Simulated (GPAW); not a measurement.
# Fe4 MgO3 Fe4 001: which magnetic order is lowest

Wanted: the moments of Fe4 MgO3 Fe4 001 and the energy of each order that was tried.

Method: PBE; plane waves with GPAW's PAW setups, scalar-relativistic, in GPAW 26.7.0.

**1. The structure**

The cell holds 14 atoms: 8 Fe, 3 Mg and 3 O. Its edges and angles: a = 2.978 Å, b = 2.978 Å, c = 28.495 Å, α = 90.0°, β = 90.0°, γ = 90.0°. metal(001) layers on top of O at 2.15 A, MgO layers 2.106 A apart, unrelaxed, 12 A of vacuum. Vacuum lies along c.

**2. Order 1, typed as ferro ++++++++**

The parallel start comes first: it fits the smallest cell, keeps the most symmetry and shows whether parallel moments form.

File order1.py:

```python
import json
import numpy as np
from ase import Atoms
from ase.parallel import paropen, parprint
from gpaw import GPAW

atoms = Atoms(['Fe', 'Fe', 'Fe', 'Fe', 'Mg', 'O', 'Mg', 'O', 'Mg', 'O', 'Fe', 'Fe', 'Fe', 'Fe'],
    cell=[[2.978, 0.0, 0.0],
         [0.0, 2.978, 0.0],
         [0.0, 0.0, 28.495326]],
    scaled_positions=[[0.0, 0.0, 0.210561],
         [0.5, 0.5, 0.257255],
         [0.0, 0.0, 0.303948],
         [0.5, 0.5, 0.350642],
         [0.0, 0.0, 0.426093],
         [0.5, 0.5, 0.426093],
         [0.5, 0.5, 0.5],
         [0.0, 0.0, 0.5],
         [0.0, 0.0, 0.573907],
         [0.5, 0.5, 0.573907],
         [0.5, 0.5, 0.649358],
         [0.0, 0.0, 0.696052],
         [0.5, 0.5, 0.742745],
         [0.0, 0.0, 0.789439]],
    pbc=True,
    magmoms=[2.6, 2.6, 2.6, 2.6, 0.0, 0.0, 0.0, 0.0, 0.0, 0.0, 2.6, 2.6, 2.6, 2.6])
atoms.calc = GPAW(mode={'name': 'pw', 'ecut': 600},
    xc='PBE',
    kpts={'size': (16, 16, 1), 'gamma': True},
    occupations={'name': 'fermi-dirac', 'width': 0.05},
    convergence={'density': 1e-05, 'energy': 1e-05},
    maxiter=200,
    mixer={'name': 'pulay', 'beta': 0.03, 'nmaxold': 8, 'weight': 100},
    symmetry={'tolerance': 1e-4},
    txt='order1.txt')
e = atoms.get_potential_energy(force_consistent=True)
res = {'free_energy': e, 'energy_sigma0': atoms.get_potential_energy(), 'fermi_energy': atoms.calc.get_fermi_level()}
res['moments'] = atoms.get_magnetic_moments().tolist()
res['total'] = atoms.get_magnetic_moment()
parprint('site moments (muB):', np.round(res['moments'], 3))
parprint(f"total moment: {res['total']:.3f} muB")
parprint(f'free energy: {e:.6f} eV')
atoms.calc.write('order1.gpw')
with paropen('results.json', 'w') as f:
    json.dump(res, f)
```

Command:

```sh
$ OMP_NUM_THREADS=1 mpirun -n 8 gpaw python order1.py > order1.log
```

Output:

```text
site moments (muB): [ 2.939e+00  2.430e+00  2.545e+00  2.766e+00 -9.000e-03  1.800e-02
  3.000e-03  2.000e-03 -9.000e-03  1.800e-02  2.766e+00  2.545e+00
  2.430e+00  2.939e+00]
total moment: 21.614 muB
free energy: -103.391506 eV

--- order1.txt ---
Input parameters:
  mode=PW(ecut=600),
  convergence={'density': 1e-05, 'energy': 1e-05},
  kpts=MonkhorstPack(size=(16, 16, 1), gamma=True),
  maxiter=200,
  mixer=Pulay(name='pulay', nmaxold=8, beta=0.03, weight=100, sigma=0.015, g_ss=None),
  occupations=Occupations(name='fermi-dirac', width=0.05),
  symmetry=Symmetry(tolerance=0.0001),
  xc=XC(name='PBE')

Diagonalizing LCAO Hamiltonian
Converting LCAO to pw mode
   .------.
  /|      |
 * |      |
 | |      |
 | |      |
 | |      |
 | |      |
 | |      |
 | |      |
 Fe|      |
 | |  Fe  |
 | |      |
 | |      |
 Fe|  Fe  |
 | |      |
 | |      |
 | |  O   |
 Mg|      |
 | |  Mg  |
 O |      |
 | |      |
 | |  O   |
 Mg|      |
 | |      |
 | |  Fe  |
 | |      |
 Fe|      |
 | |  Fe  |
 | |      |
 | |      |
 Fe|      |
 | |      |
 | |      |
 | |      |
 | |      |
 | .------.
 |/      /
 *------*

Atoms  # Å, Bohr magnetons
|    | symbol |        x |        y |         z |    initial magnetic moments |
|----|--------|----------|----------|-----------|-----------------------------|
|  0 |     Fe | 0.000000 | 0.000000 |  6.000004 | ( 0.0000,  0.0000,  2.6000) |
|  1 |     Fe | 1.489000 | 1.489000 |  7.330565 | ( 0.0000,  0.0000,  2.6000) |
|  2 |     Fe | 0.000000 | 0.000000 |  8.661097 | ( 0.0000,  0.0000,  2.6000) |
|  3 |     Fe | 1.489000 | 1.489000 |  9.991658 | ( 0.0000,  0.0000,  2.6000) |
|  4 |     Mg | 0.000000 | 0.000000 | 12.141659 | ( 0.0000,  0.0000,  0.0000) |
|  5 |      O | 1.489000 | 1.489000 | 12.141659 | ( 0.0000,  0.0000,  0.0000) |
|  6 |     Mg | 1.489000 | 1.489000 | 14.247663 | ( 0.0000,  0.0000,  0.0000) |
|  7 |      O | 0.000000 | 0.000000 | 14.247663 | ( 0.0000,  0.0000,  0.0000) |
|  8 |     Mg | 0.000000 | 0.000000 | 16.353667 | ( 0.0000,  0.0000,  0.0000) |
|  9 |      O | 1.489000 | 1.489000 | 16.353667 | ( 0.0000,  0.0000,  0.0000) |
| 10 |     Fe | 1.489000 | 1.489000 | 18.503668 | ( 0.0000,  0.0000,  2.6000) |
| 11 |     Fe | 0.000000 | 0.000000 | 19.834229 | ( 0.0000,  0.0000,  2.6000) |
| 12 |     Fe | 1.489000 | 1.489000 | 21.164761 | ( 0.0000,  0.0000,  2.6000) |
| 13 |     Fe | 0.000000 | 0.000000 | 22.495322 | ( 0.0000,  0.0000,  2.6000) |

Unit cell  # Å
| periodic |        x |        y |         z |   lengths |    angles |
|----------|----------|----------|-----------|-----------|-----------|
|      yes | 2.978000 | 0.000000 |  0.000000 |  2.978000 | 90.000000 |
|      yes | 0.000000 | 2.978000 |  0.000000 |  2.978000 | 90.000000 |
|      yes | 0.000000 | 0.000000 | 28.495326 | 28.495326 | 90.000000 |

Number of symmetries: 16

BZ-sampling:
  Number of BZ points: 256
  Number of IBZ points: 45

  Monkhorst-Pack size: [16, 16, 1]
  Monkhorst-Pack shift: [0.03125, 0.03125, 0.0]

K-points  # in reciprocal-cell coordinates
|     |                                coordinates |     weight |
|-----|--------------------------------------------|------------|
|   0 | (  0.00000000,   0.00000000,   0.00000000) | 0.00390625 |
|   1 | (  0.06250000,   0.00000000,   0.00000000) | 0.01562500 |
|   2 | (  0.06250000,   0.06250000,   0.00000000) | 0.01562500 |
|   3 | (  0.12500000,   0.00000000,   0.00000000) | 0.01562500 |
|   4 | (  0.12500000,   0.06250000,   0.00000000) | 0.03125000 |
|   5 | (  0.12500000,   0.12500000,   0.00000000) | 0.01562500 |
|   6 | (  0.18750000,   0.00000000,   0.00000000) | 0.01562500 |
|   7 | (  0.18750000,   0.06250000,   0.00000000) | 0.03125000 |
|   8 | (  0.18750000,   0.12500000,   0.00000000) | 0.03125000 |
|   9 | (  0.18750000,   0.18750000,   0.00000000) | 0.01562500 |
| ... |                                            |            |
|  44 | (  0.50000000,   0.50000000,   0.00000000) | 0.00390625 |

Plane wave coefficients: 8510
Cutoff: 600.0 eV

Spin-components: 2 (collinear spins)
Bands:           84
Projectors:      78
Spin-degeneracy: 1
Datatype:        complex128

Parallelization:
  kpt:    8
  domain: 1
  band:   1

Density:
  Valence electrons: 112.0
  Components: 2
  Grid points: [ 18  18 162]
  Charge: 0.0  # |e|

Potential:
  Grid points: [ 18  18 162]

species:
  Fe:
    name:    Iron
    Z:       26.0
    valence: 8
    core:    18
    charge:  0.0  # [|e|]
    compensation charges:
      type: gauss
      rc: 0.33  # [Å]
      lmax: 2
    cutoffs:
      filter: 2.06  # [Å]
      core: 2.67  # [Å]
    projectors
    | kind |    occ | energy [eV] | rcut [Å] |
    |------|--------|-------------|----------|
    |   4s |  2.000 |      -5.291 |    1.164 |
    |   4p |  0.000 |      -1.326 |    1.058 |
    |   3d |  6.000 |      -7.505 |    1.058 |
    |    s |        |      21.920 |    1.164 |
    |    p |        |      25.885 |    1.058 |
    |    d |        |      19.706 |    1.058 |

    Using partial waves for Fe as LCAO basis

  Mg:
    name:    Magnesium
    Z:       12.0
    valence: 10
    core:    2
    charge:  0.0  # [|e|]
    compensation charges:
      type: gauss
      rc: 0.33  # [Å]
      lmax: 2
    cutoffs:
      filter: 1.86  # [Å]
      core: 0.54  # [Å]
    projectors
    | kind |    occ | energy [eV] | rcut [Å] |
    |------|--------|-------------|----------|
    |   2s |  2.000 |     -79.840 |    1.090 |
    |   3s |  2.000 |      -4.705 |    1.090 |
    |   2p |  6.000 |     -46.613 |    1.085 |
    |   3p |  0.000 |      -1.330 |    1.085 |
    |    d |        |       0.000 |    1.037 |

    Using partial waves for Mg as LCAO basis

  O:
    name:    Oxygen
    Z:       8.0
    valence: 6
    core:    2
    charge:  0.0  # [|e|]
    compensation charges:
      type: gauss
      rc: 0.21  # [Å]
      lmax: 2
    cutoffs:
      filter: 1.17  # [Å]
      core: 0.83  # [Å]
    projectors
    | kind |    occ | energy [eV] | rcut [Å] |
    |------|--------|-------------|----------|
    |   2s |  2.000 |     -23.961 |    0.688 |
    |   2p |  4.000 |      -9.029 |    0.598 |
    |    s |        |       3.251 |    0.688 |
    |    p |        |      18.182 |    0.598 |
    |    d |        |       0.000 |    0.619 |

    Using partial waves for O as LCAO basis

Reference energy: -299427.128369  # eV

eigensolver:
  PPCG
  Converge bands: occupied
  niter=2

density mixing:
  Pulay-Mixer
  Linear mixing parameters: 0.03
  Old densities: 8
  Fourier metric: weight=100, sigma=0.015

occupation numbers:
  Fermi-Dirac:
    width: 0.0500  # eV

poisson solver:
  ecut: 4800.0  # eV

xc functional:
  name: PBE with 2 nearest neighbor stencil

convergence criteria:
- Maximum integral of absolute [dens]ity change: 1e-05 electrons / valence electron
- Maximum [total energy] change in last 3 cyles: 1e-05 eV / valence electron
- Maximum integral of absolute [eigenst]ate change: 4e-08 eV^2 / valence electron
maximum number of iterations: 200

SCF iterations
|iter     |      energy | eigst |  dens |  magmom |
|---------|-------------|-------|-------|---------|
|iter:   1|       0s | -108.949235 | +0.47 |       | +20.8371|
|iter:   2|      17s | -107.159477 | -1.02 | -0.85 | +20.8578|
|iter:   3|      34s | -106.351802 | -1.60 | -0.95 | +20.8698|
|iter:   4|      50s | -105.607023 | -1.95 | -0.97 | +20.8770|
|iter:   5|      67s | -102.899396 | -0.40 | -1.00 | +20.9485|
|iter:   6|      84s | -102.814218 | -1.78 | -1.19 | +20.9524|
|iter:   7|     101s | -102.793376 | -2.62 | -1.24 | +20.9783|
|iter:   8|     118s | -103.015553 | -1.88 | -1.28 | +21.1125|
|iter:   9|     134s | -103.000876 | -2.40 | -1.38 | +21.1180|
|iter:  10|     151s | -103.181188 | -2.26 | -1.42 | +21.2413|
[... 26 iterations left out ...]
|iter:  37|     574s | -103.346120c| -8.15c| -4.46 | +21.6131|
|iter:  38|     586s | -103.346125c| -7.69c| -4.51 | +21.6134|
|iter:  39|     594s | -103.346126c| -8.10c| -4.67 | +21.6135|
|iter:  40|     601s | -103.346127c| -8.34c| -4.70 | +21.6135|
|iter:  41|     609s | -103.346127c| -8.41c| -4.76 | +21.6136|
|iter:  42|     617s | -103.346127c| -8.46c| -4.80 | +21.6135|
|iter:  43|     625s | -103.346128c| -8.54c| -4.86 | +21.6136|
|iter:  44|     633s | -103.346128c| -8.81c| -4.91 | +21.6136|
|iter:  45|     640s | -103.346127c| -8.81c| -4.96 | +21.6136|
|iter:  46|     648s | -103.346127c| -8.83c| -5.11c| +21.6136|

Converged in 46 steps
Energy contributions relative to reference atoms: (reference = -299427.128369)

Energy contributions:
  Kinetic:         107.151067
  Coulomb:         -89.122209
  Zero:              0.636458
  External:          0.000000
  Xc:             -121.966064
  Entropy:          -0.090758
  Spinorbit:         0.000000
  ----------------------------
  Free energy:    -103.391506
  Extrapolated:   -103.346127

dipole moment: (-45.899705, -45.899705, -0.001113)  # |e|*Ang

Total magnetic moment: (0.000000, 0.000000, 21.613616)

Local magnetic moments
|        x |        y |         z |
|----------|----------|-----------|
| 0.000000 | 0.000000 |  2.939247 |  # Fe   0
| 0.000000 | 0.000000 |  2.429932 |  # Fe   1
| 0.000000 | 0.000000 |  2.544874 |  # Fe   2
| 0.000000 | 0.000000 |  2.766019 |  # Fe   3
| 0.000000 | 0.000000 | -0.008525 |  # Mg   4
| 0.000000 | 0.000000 |  0.017664 |  # O    5
| 0.000000 | 0.000000 |  0.002874 |  # Mg   6
| 0.000000 | 0.000000 |  0.001750 |  # O    7
| 0.000000 | 0.000000 | -0.008525 |  # Mg   8
| 0.000000 | 0.000000 |  0.017664 |  # O    9
| 0.000000 | 0.000000 |  2.766019 |  # Fe  10
| 0.000000 | 0.000000 |  2.544874 |  # Fe  11
| 0.000000 | 0.000000 |  2.429932 |  # Fe  12
| 0.000000 | 0.000000 |  2.939247 |  # Fe  13

Fermi level: 4.228
Eigenvalues  # (at kpt = [0.000, 0.000, 0.000])
| band index |      eig [eV] | occ [0-1] |      eig [eV] | occ [0-1] |
|------------|---------------|-----------|---------------|-----------|
|          0 |       -71.962 |     1.000 |       -71.960 |     1.000 |
|        ... |               |           |               |           |
|         50 |         2.221 |     1.000 |         4.626 |     0.000 |
|         51 |         2.221 |     1.000 |         4.626 |     0.000 |
|         52 |         2.240 |     1.000 |         4.872 |     0.000 |
|         53 |         2.240 |     1.000 |         4.872 |     0.000 |
|         54 |         2.279 |     1.000 |         4.874 |     0.000 |
|         55 |         2.281 |     1.000 |         4.874 |     0.000 |
|         56 |         2.844 |     1.000 |         5.109 |     0.000 |
|         57 |         2.844 |     1.000 |         5.627 |     0.000 |
|         58 |         3.071 |     1.000 |         5.628 |     0.000 |
|         59 |         3.120 |     1.000 |         5.826 |     0.000 |
|         60 |         3.120 |     1.000 |         5.865 |     0.000 |
|         61 |         3.145 |     1.000 |         5.865 |     0.000 |
|         62 |         3.384 |     1.000 |         6.007 |     0.000 |
|         63 |         3.384 |     1.000 |         6.010 |     0.000 |
|         64 |         3.385 |     1.000 |         6.010 |     0.000 |
|        ... |               |           |               |           |
|         83 |        13.278 |     0.000 |        13.731 |     0.000 |

No gap
No difference between direct/indirect transitions
```

Wall time 11 min (8 MPI ranks of Arm Neoverse V2, shared host); peak memory 3.6 GiB; 90 min of CPU time.

Spin moment in the augmentation sphere by atom:

```csv
atom,spin moment in the augmentation sphere (μB)
Fe1,2.94
Fe2,2.43
Fe3,2.54
Fe4,2.77
Mg5,-0.01
O6,0.02
Mg7,0.00
O8,0.00
Mg9,-0.01
O10,0.02
Fe11,2.77
Fe12,2.54
Fe13,2.43
Fe14,2.94
```

Numbers from this step:

```
magnetization : 21.61 μB
final state   : ferromagnetic
```

After 46 cycles the largest moment stands at 2.94 μB.

(Continued in part 2 of 2.)

[Logs and program files are shortened in this print: banners, set-up blocks, solver, clock and traceback lines can be left out without a mark of their own.]

[Logs are printed without paths, hosts, clocks, repeated set-up lines and the standing remarks that a program may print on its own settings, such as how far it seeks lower states.]

[Hosts, paths, dates, database ids (printed as entryN), source tags and the programs' standing remarks are cut or masked in the printed files.]

[Where a cell is said to come from a database of computed structures, the database is the Materials Project.]
